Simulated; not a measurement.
**Pt(111) / 4 layers Al(111) / Pt(111): conductance against the set of pseudopotentials**

Wanted: the least effort in the set of pseudopotentials that serves for the transmission of Pt(111) / 4 layers Al(111) / Pt(111).

Method: unnamed-code plane-wave DFT, PBE, JTH PAW files; ballistic transport by layer matching (Landauer), zero bias, in the first sound run; inputs show where later runs differ, in the unnamed code.

### Step 1. The starting structure

The cell holds 12 atoms: 8 Pt and 4 Al. Cell: a = 2.773 Å, b = 2.773 Å, c = 28.074 Å, α = 90.0°, β = 90.0°, γ = 120.0°. It derives from Pt and Al. Regions: lead, 8 atoms (8 Pt); films, 4 atoms (4 Al). The structure is stacked along c, and the current runs across the ab planes.

### Step 2. Rung 1

This rung of a ladder sets the set of pseudopotentials to jth, with a cutoff of 750 eV. Energies from -0.27 to 0.27 eV in steps of 0.036 eV cover the slope of the Fermi function at 300 K, so the program can form a conductance.

input.yaml

```yaml
crystal:
  lattice:
    - [2.7731313745, 0.0, 0.0]
    - [-1.3865656872, 2.4016022183, 0.0]
    - [0.0, 0.0, 28.0735824824]
  atoms:
    - { symbol: Pt, position: [0.0, 0.0, 0.0403270991] }
    - { symbol: Pt, position: [0.3333333333, 0.6666666667, 0.1209812973] }
    - { symbol: Pt, position: [0.6666666667, 0.3333333333, 0.2016354955] }
    - { symbol: Pt, position: [0.0, 0.0, 0.2822896937] }
    - { symbol: Al, position: [0.3333333333, 0.6666666667, 0.3669625946] }
    - { symbol: Al, position: [0.6666666667, 0.3333333333, 0.4556541982] }
    - { symbol: Al, position: [0.0, 0.0, 0.5443458018] }
    - { symbol: Al, position: [0.3333333333, 0.6666666667, 0.6330374054] }
    - { symbol: Pt, position: [0.6666666667, 0.3333333333, 0.7177103063] }
    - { symbol: Pt, position: [0.0, 0.0, 0.7983645045] }
    - { symbol: Pt, position: [0.3333333333, 0.6666666667, 0.8790187027] }
    - { symbol: Pt, position: [0.6666666667, 0.3333333333, 0.9596729009] }
kpoints:
  mp_grid: { grid: [13, 13, 1] }
hamiltonian:
  xc: pbe
  pseudopotentials: { kind: paw, source: jth }
scf:
  occupations: { method: fermi_dirac, width: 0.1 }
output:
  transmission:
    leads: [[0, 1]]
    kmesh: [20, 20]
    e_range: [-0.27, 0.27]
    de: 0.036
```

Started as:

```bash
$ dft run input.yaml --threads 4 --pin off --max-ram 8192MiB --backend cpu --events-out ev --progress --plain --runs-dir out
```

Numbers of over 12 decimals in the logs are rounded to 6 here.

Log:

```text
Warning: <dir> the checks of this Pt dataset prove no rule for summing its radial tables, as where they were carried onto another mesh than they were made on, and Gregory's rule is taken, under which a leading mesh point left out moves its sums only by what lay on the interval it spanned. That does not make them correct, and they differ from Quantum ESPRESSO's on this file; a re-export a fraction of a mesh step off can move them. hamiltonian.pseudopotentials.radial_quadrature: simpson_from_first_knot sums it by `pw.x`'s rule; on a PAW file no value gives `pw.x`'s numbers. What more to know: hamiltonian.pseudopotentials.radial_quadrature, in the input reference
Warning: <dir> the checks of this Al dataset prove no rule for summing its radial tables, as where they were carried onto another mesh than they were made on, and Gregory's rule is taken, under which a leading mesh point left out moves its sums only by what lay on the interval it spanned. That does not make them correct, and they differ from Quantum ESPRESSO's on this file; a re-export a fraction of a mesh step off can move them. hamiltonian.pseudopotentials.radial_quadrature: simpson_from_first_knot sums it by `pw.x`'s rule; on a PAW file no value gives `pw.x`'s numbers. What more to know: hamiltonian.pseudopotentials.radial_quadrature, in the input reference
Engine: dft, aarch64-unknown-linux-gnu
Pseudopotentials: kind: paw
Pseudopotential: Pt, paw, valence charge 10, recommended cutoff 750 eV (normal), Pt.paw
Pseudopotential: Al, paw, valence charge 3, recommended cutoff 570 eV (normal), Al.paw
Functional definition: PBE
  parameter kappa = 0.804
  parameter beta = 0.066725
  exchange = pbe_x(kappa = kappa, mu = beta*pi^2/3)
  correlation = pbe_c(beta = beta)
Crystal: 12 atoms, lattice volume = 186.969 Å³
Basis set: ecut = 750 eV, 8753 PW (Γ)
Bands: 58, of which v1, the nominal top of the filled ones, is band 46 counted from 1 (45 counted from 0)
Symmetry: 12 space group operations
Space group: P-3m1 (ITA 164), of the structure as read, at distance tolerance 5.7e-5 Å
k-points: 21 of 169
Non-local potential: Pt, projectors of the file, l = 0: 2, l = 1: 2, l = 2: 2
Non-local potential: Al, projectors of the file, l = 0: 2, l = 1: 2
PAW form: soft (Blöchl's): semilocal exchange-correlation on the pseudo side does not see the compensation charge
PAW one-centre angular grid: Pt, 590 points (default); XC on 64 Gauss nodes
PAW one-centre angular grid: Al, 110 points (default); XC on 64 Gauss nodes
Initial density: superposition of atomic densities (chi_scale 0.1, normalization cell, long waves of neutral atoms (reshape's long-wave potential 16.91 eV rms, cloud 2.57 Å wide))
Initial wavefunctions: pseudopotential atomic-orbital guess
Functional: x = pbe(κ = 0.804, μ = 0.219515), c = pbe(β = 0.066725)
SCF iter   1: F=—  HF=-83498.647018 eV  |F-HF|=—  |Δ(HF+E_count)|=         —  Δρ=1.12e-1  dr2=5.74e2  ethr=3.10e-3  ⟨swp⟩=8.6  Hψ=8380  notcnv=0
preconditioner: auto → Kerker (q_TF=auto, 2.424 Å⁻¹)  [metal: Δε(μ)=0.003 eV  Ē_g=5.619 eV  σ=0.100 eV  W_gap=0.01  n_scr=20 (ndim 8)  ℏωp=26.0 eV  f_vac=0.002  D(μ)=13.93/eV (n_scr^D=170)]
SCF iter   2: F=—  HF=-83491.684652 eV  |F-HF|=—  |Δ(HF+E_count)|=    6.96e0  Δρ=4.50e-2  dr2=9.68e1  ethr=3.10e-3  ⟨swp⟩=3.7  Hψ=3060  notcnv=0
SCF iter   3: F=—  HF=-83489.833758 eV  |F-HF|=—  |Δ(HF+E_count)|=    1.85e0  Δρ=1.10e-2  dr2=6.67e0  ethr=3.10e-3  ⟨swp⟩=3.0  Hψ=1613  notcnv=0  defer=1
SCF iter   4: F=—  HF=-83489.748108 eV  |F-HF|=—  |Δ(HF+E_count)|=   8.56e-2  Δρ=3.40e-3  dr2=9.89e-2  ethr=3.10e-3  ⟨swp⟩=1.0  Hψ=1306  notcnv=0  defer=2
SCF iter   5: F=—  HF=-83489.770036 eV  |F-HF|=—  |Δ(HF+E_count)|=   2.19e-2  Δρ=1.88e-3  dr2=3.65e-2  ethr=1.07e-4  ⟨swp⟩=2.4  Hψ=2239  notcnv=0  defer=6
SCF iter   6: F=—  HF=-83489.770057 eV  |F-HF|=—  |Δ(HF+E_count)|=   2.10e-5  Δρ=4.61e-4  dr2=4.54e-3  ethr=3.96e-5  ⟨swp⟩=1.2  Hψ=1436  notcnv=0  defer=6
SCF iter   7: F=—  HF=-83489.769929 eV  |F-HF|=—  |Δ(HF+E_count)|=   1.28e-4  Δρ=1.92e-4  dr2=8.85e-4  ethr=4.93e-6  ⟨swp⟩=1.7  Hψ=1651  notcnv=0  defer=6
SCF iter   8: F=—  HF=-83489.769924 eV  |F-HF|=—  |Δ(HF+E_count)|=   5.37e-6  Δρ=5.93e-5  dr2=2.24e-4  ethr=9.62e-7  ⟨swp⟩=1.0  Hψ=1208  notcnv=0  defer=6
SCF iter   9: F=—  HF=-83489.769927 eV  |F-HF|=—  |Δ(HF+E_count)|=   3.06e-6  Δρ=1.83e-5  dr2=2.18e-6  ethr=2.43e-7  ⟨swp⟩=1.0  Hψ=1208  notcnv=0  defer=6
SCF iter  10: F=—  HF=-83489.769990 eV  |F-HF|=—  |Δ(HF+E_count)|=   6.34e-5  Δρ=8.18e-6  dr2=4.38e-7  ethr=2.37e-9  ⟨swp⟩=2.9  Hψ=2651  notcnv=0  defer=6
SCF iter  11: F=—  HF=-83489.769990 eV  |F-HF|=—  |Δ(HF+E_count)|=   3.71e-8  Δρ=9.56e-6  dr2=1.78e-6  ethr=1.09e-10  ⟨swp⟩=10.0  Hψ=4398  notcnv=0  recentre
SCF iter  12: F=-83489.769990 eV  HF=-83489.769990 eV  |F-HF|=1.33e-8  |Δ(HF+E_count)|=   1.58e-8  Δρ=2.27e-6  dr2=1.52e-8  ethr=1.09e-10  ⟨swp⟩=1.0  Hψ=3473  notcnv=0
SCF 1 converged in 12 iterations: F = -83489.769990 eV  dr2 = 1.52e-8
  greatest PAW one-centre occupation: 0.810 electrons in one spin orbital (limit 2), on the Pt atom at site 8 (counted from 0), in its partial waves of l = 2
transmission: 212 of 2112 steps passed
transmission: 424 of 2112 steps passed
[...]
transmission: 2112 of 2112 steps passed
SCF converged after 12 iterations
Free energy (F): -83489.769990 eV
Harris-Foulkes:  -83489.769990 eV  (|F-HF|=1.33e-8)
Internal energy: -83489.295728 eV  (E = F + TS)
E sigma→0 (E₀):  -83489.532859 eV
Entropy (-TS):   -0.474263 eV (-39.522 meV/atom)
Fermi energy:    14.277585 eV
--- Per-component energies (eV) ---
  E_band       = 971.609618
  E_kinetic    = 1875.326148
  E_local      = -28836.518709  (includes V_loc(G=0)·N_el)
  E_nonlocal   = 1612.345126
  E_hartree    = 14132.438730
  E_xc         = -750.268414
  E_vxc        = -856.269386  (∫ρ·V_xc dr)
  E_paw        = -78390.115161  (= ΣΔE_a)
  E_vpaw       = -1088.144635  (= ΣTr[D̂ρ^β])
  E_aug_tail   = 0.000515  (compensation charges beyond the density's cutoff)
  E_ewald      = 6867.496036
  E_smearing   = -0.474263  (= −TS)
  E_closure    = 0.000000  (closes the sum)
  Σ components = -83489.769990   (vs F -83489.769990, Δ=0.00e0)
--- Band table (eV; the first three rows and the last of 21) ---
  k-point 0: bands = [... 42 lower, 12.7277, 12.7277, 13.0591, 13.0591, 13.0927, 13.5031, 13.5031, 13.9295, ... 8 higher]
  k-point 1: bands = [... 42 lower, 12.6814, 12.8143, 12.9171, 13.0921, 13.2662, 13.5214, 13.7951, 13.9465, ... 8 higher]
  k-point 2: bands = [... 42 lower, 12.6354, 12.8909, 13.1538, 13.2615, 13.5585, 13.6360, 13.9856, 14.2793, ... 8 higher]
  k-point 20: bands = [... 42 lower, 13.9612, 14.0227, 14.0651, 14.1845, 14.2255, 14.7172, 15.6289, 15.6622, ... 8 higher]
--- Transmission ---
  basis      : 109 plane waves across, 48 finite elements along
  points     : 44, standing for a mesh of 20 x 20
  filling    : by the input's occupations and mesh, since the crystals that have channels conduct as metals do. If one of these is a semiconductor, that mesh has misplaced its level
  energies   : 16 from -0.270000 to 0.270000 eV about the Fermi level, 0.036000 eV apart; the leads are filled to 0.000000 eV, and channels, transmission and decay are at 0.018000 eV
  crystal 0  : Pt1, at the sites [0, 1], period 2.2643 Å, over 18.11 Å; its Hamiltonian steps by up to 10.5 meV
    offset         : up to 0.0000 Å between an atom of the period and one for which it stands
    filled         : 7.5 meV over the level at which it is neutral
    channels       : 1.632500e0 a spin
    conductance    : 1.9731e15 S/m² at 300 K; may be off by some 0.0 % by where its bands' edges are placed, 6.0 % from the k-mesh, 1.2 % from the distance to neutral
    slowest decay  : 0.1350 /Å at (0.3500, 0.3000)
  junction   : crystal 0 to crystal 0, 0.68 to 26.49 Å
    transmission   : 6.459347e-1 a spin
    conductance    : 7.6097e14 S/m² at 300 K (8.5808e14 on every other point, 7.6354e14 on every other energy)
    error estimate : 0.3 % from the energy spacing and 0.6 % from band edges of the leads and from resonances (wavevectors taken as independent; lower de), 11.5 % from the k-mesh, 5.6 % from the steps of its leads' Hamiltonians or their offsets (lay more layers), 0.3 % from the distance to neutral
    resistance     : 8.0723e-4 Ω µm² beyond half of each lead's own
```

Elapsed: 1.7 min, on 4 threads of Arm Neoverse V1, shared host; peak memory 1.1 GiB; 6.2 min of CPU time.

This step gave:

```
free energy                                                                : -83489.7700 eV
energy at zero smearing                                                    : -83489.5329 eV
Fermi energy                                                               : 14.28 eV
cell area                                                                  : 6.660 Å²
step of the lead's potential                                               : 10.5 meV
ballistic conductance of the lead                                          : 1.97e15 S/m²
estimated errors of the lead's conductance                                 : 0, 6, 1.2 % (band edges, k-mesh, distance from neutral)
lead conductance per cell                                                  : 1.696 G₀
conductance of the junction                                                : 7.61e14 S/m²
junction conductance per cell                                              : 0.6541 G₀
estimated errors of the junction's conductance                             : 0.3, 0.6, 11.5, 5.6, 0.3 % (energy step, band edges, k-mesh, leads' steps, distance from neutral)
area resistance that the stack adds (contact term taken off, spin by spin) : 0.8072 fΩ m²
```

Per spin. Table of transmission, zone mean by energy, zero at the Fermi level:

```csv
energy (eV),"transmission, zone mean"
-0.270,0.636
-0.234,0.670
-0.198,0.665
-0.162,0.676
-0.126,0.672
-0.090,0.682
-0.054,0.677
-0.018,0.656
0.018,0.646
0.054,0.623
0.090,0.632
0.126,0.631
0.162,0.626
0.198,0.617
0.234,0.658
0.270,0.661
```

Per spin. The open channels, zone mean, lead by energy, zero at the Fermi level:

```csv
energy (eV),"open channels, zone mean, lead"
-0.270,1.91
-0.234,1.93
-0.198,1.99
-0.162,2.09
-0.126,2.03
-0.090,1.96
-0.054,1.83
-0.018,1.76
0.018,1.63
0.054,1.57
0.090,1.48
0.126,1.40
0.162,1.36
0.198,1.25
0.234,1.15
0.270,1.10
```

Transmission over k1 and k2. At -0.0180 eV from the Fermi level (the log's summary may quote the solved energy on the other side of it).

Ten even steps from '_' (0.00) to '@' (1.51):
```
__@@**##..____..##**@@__..--________--..
%%******++..__..++******%%----..++..----
####****++++++++++++****####__..____..__
::..++++++++++++++++++++++..::__++__++__
____..++++++++++++++++++++..______....__
::____++++++++++++++++++++++____::__--__
##....++++++++++++++++++++++++....##----
%%##++++++++++++++==++++++++++++++##%%..
__****++++++++++==----==++++++++++****__
..@@****++++++++++--__--++++++++++****@@
____****++++++++++==----==++++++++++****
%%..%%##++++++++++++++==++++++++++++++##
##----##....++++++++++++++++++++++++....
::__--__::____++++++++++++++++++++++____
____....______..++++++++++++++++++++..__
::__++__++__::..++++++++++++++++++++++..
##__..____..__####****++++++++++++****##
%%----..++..----%%******++..__..++******
__..--________--..__@@**##..____..##**@@
..__%%##::__::##%%__..__%%##::__::##%%__
```
Columns: k1 (b1) from -0.5 to 0.45; rows upwards: k2 (b2) from -0.5 to 0.45.

The lead's potential steps by 10 meV from period to period, small in itself. The program estimates the junction's conductance to 12 % from the k-mesh, 0.3 % from the leads' distance from neutral and 5.6 % from their steps.

By hand: 1/G − 1/G_lead = 1/0.7610 − 1/1.973 = 0.807 fΩ m² with G in 10¹⁵ S/m².

### Step 3. Rung 2, cutoff 1142.88 eV

This rung of a ladder sets the set of pseudopotentials to nc-default, with a cutoff of 1142.88 eV.

This step: unnamed-code plane-wave DFT, PBE, norm-conserving files; ballistic transport by layer matching (Landauer), zero bias (unnamed code).

Changes to input.yaml since step 2:

```diff
@@ -22,3 +22,3 @@
   xc: pbe
-  pseudopotentials: { kind: paw, source: jth }
+  pseudopotentials: { kind: nc }
 scf:
```

Log:

```text
[...]
Crystal: 12 atoms, lattice volume = 186.969 Å³
Basis set: ecut = 1142.878222 eV, 16445 PW (Γ)
Bands: 94, of which v1, the nominal top of the filled ones, is band 78 counted from 1 (77 counted from 0)
Symmetry: 12 space group operations
[...]
k-points: 21 of 169
[...]
--- Transmission ---
  basis      : 163 plane waves across, 68 finite elements along
  points     : 44, standing for a mesh of 20 x 20
[...]
filled         : 6.5 meV over the level at which it is neutral
    channels       : 1.662500e0 a spin
[...]
slowest decay  : 0.1364 /Å at (0.3500, 0.3000)
  junction   : crystal 0 to crystal 0, -0.00 to 25.81 Å
    transmission   : 6.485924e-1 a spin
[...]
resistance     : 8.0803e-4 Ω µm² beyond half of each lead's own
[key lines of the parts left out:]
SCF converged after 13 iterations
Free energy (F): -29073.997905 eV
Fermi energy:    18.011837 eV
```

The job ended after 6.3 min (4 threads; peak memory 2.3 GiB).

This step gave:

| Item | Value |
| --- | --- |
| free energy | -29073.9979 eV |
| energy at zero smearing | -29073.7623 eV |
| Fermi energy | 18.01 eV |
| step of the lead's potential | 10.4 meV |
| ballistic conductance of the lead | 1.99e15 S/m² |
| estimated errors of the lead's conductance | 0, 5.9, 1 % (band edges, k-mesh, distance from neutral) |
| lead conductance per cell | 1.709 G₀ |
| conductance of the junction | 7.63e14 S/m² |
| junction conductance per cell | 0.6561 G₀ |
| estimated errors of the junction's conductance | 0.1, 1.5, 11.4, 40.9, 0.3 % (energy step, band edges, k-mesh, leads' steps, distance from neutral) |
| area resistance that the stack adds (contact term taken off, spin by spin) | 0.8080 fΩ m² |

Per spin. The transmission, zone mean by energy, zero at the Fermi level:

```csv
energy (eV),"transmission, zone mean"
-0.270,0.636
-0.234,0.670
-0.198,0.671
-0.162,0.683
-0.126,0.673
-0.090,0.688
-0.054,0.672
-0.018,0.662
0.018,0.649
0.054,0.636
0.090,0.634
0.126,0.633
0.162,0.629
0.198,0.623
0.234,0.659
0.270,0.661
```

The conductance of the junction is 7.6e14 S/m², 0.31 % over the 7.6e14 S/m² of the last finished run, within the error estimates, leads' steps apart, of 12 and 11 %. The estimate from the leads' steps, 41 %, is larger still.

[end of part 1 of 2]

[Logs are printed without paths, hosts, clocks, repeated set-up lines and the standing remarks that a program may print on its own settings, such as how far it seeks lower states.]

[Hosts, paths, dates, database ids (printed as entryN), source tags and the programs' standing remarks are cut or masked in the printed files.]
